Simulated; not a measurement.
## Re in Au(111), 2x2: scattering by a point defect

The cell holds 44 atoms: 43 Au and 1 Re. Cell: a = 5.768 Å, b = 5.768 Å, c = 25.954 Å, α = 86.8°, β = 93.2°, γ = 120.0°. It derives from Au. Regions: lead, 24 atoms (24 Au); scattering region, 20 atoms (19 Au and 1 Re). The structure is stacked along c, and the current runs across the ab planes.

```yaml
method: plane-wave DFT, PBE, PAW files; relaxation with the lead's layers held; PAW set soft_1 (and 2 further levels or steps)
program: unnamed code
settings_of_one_run: cutoff 420 eV, 5×5×1 k-mesh, Fermi-Dirac occupations, smearing width 0.1 eV, face Au(111), defect Re, site substitutional, lateral cell 2x2, PAW set soft 1
cost: 3 runs, 13 min in all on 4 threads of Intel Xeon Platinum 8488C (Sapphire Rapids), shared host (the runs of this entry)
notes: Spin-orbit coupling is left out, which matters for Au and Re.
share_of_channels_that_pass_rigid: 0.443
area_resistance_rigid: 1.46 fΩ m²
resistivity_per_at_from_the_area_resistance_times_3_over_4_rigid: 18.7 µΩ cm
share_of_channels_that_pass_relaxed: 0.408
area_resistance_relaxed: 1.68 fΩ m²
resistivity_per_at_from_the_area_resistance_times_3_over_4_relaxed: 21.4 µΩ cm
```

The plane of defects adds 1.7 fΩ m². Scaled to one atomic per cent that is 29 µΩ cm as it stands and 21 with the factor 3/4 for isotropic scattering on a spherical Fermi surface; with the reflection in place of the resistance taken as linear in the density it would be 8.7. These are rough estimates of the dilute value, not bounds. One Re in each 2x2 cell reflects 59 % of the lead's channels.

[Logs are printed without paths, hosts, clocks, repeated set-up lines and the standing remarks that a program may print on its own settings, such as how far it seeks lower states.]

[Hosts, paths, dates, database ids (printed as entryN), source tags and the programs' standing remarks are cut or masked in the printed files.]
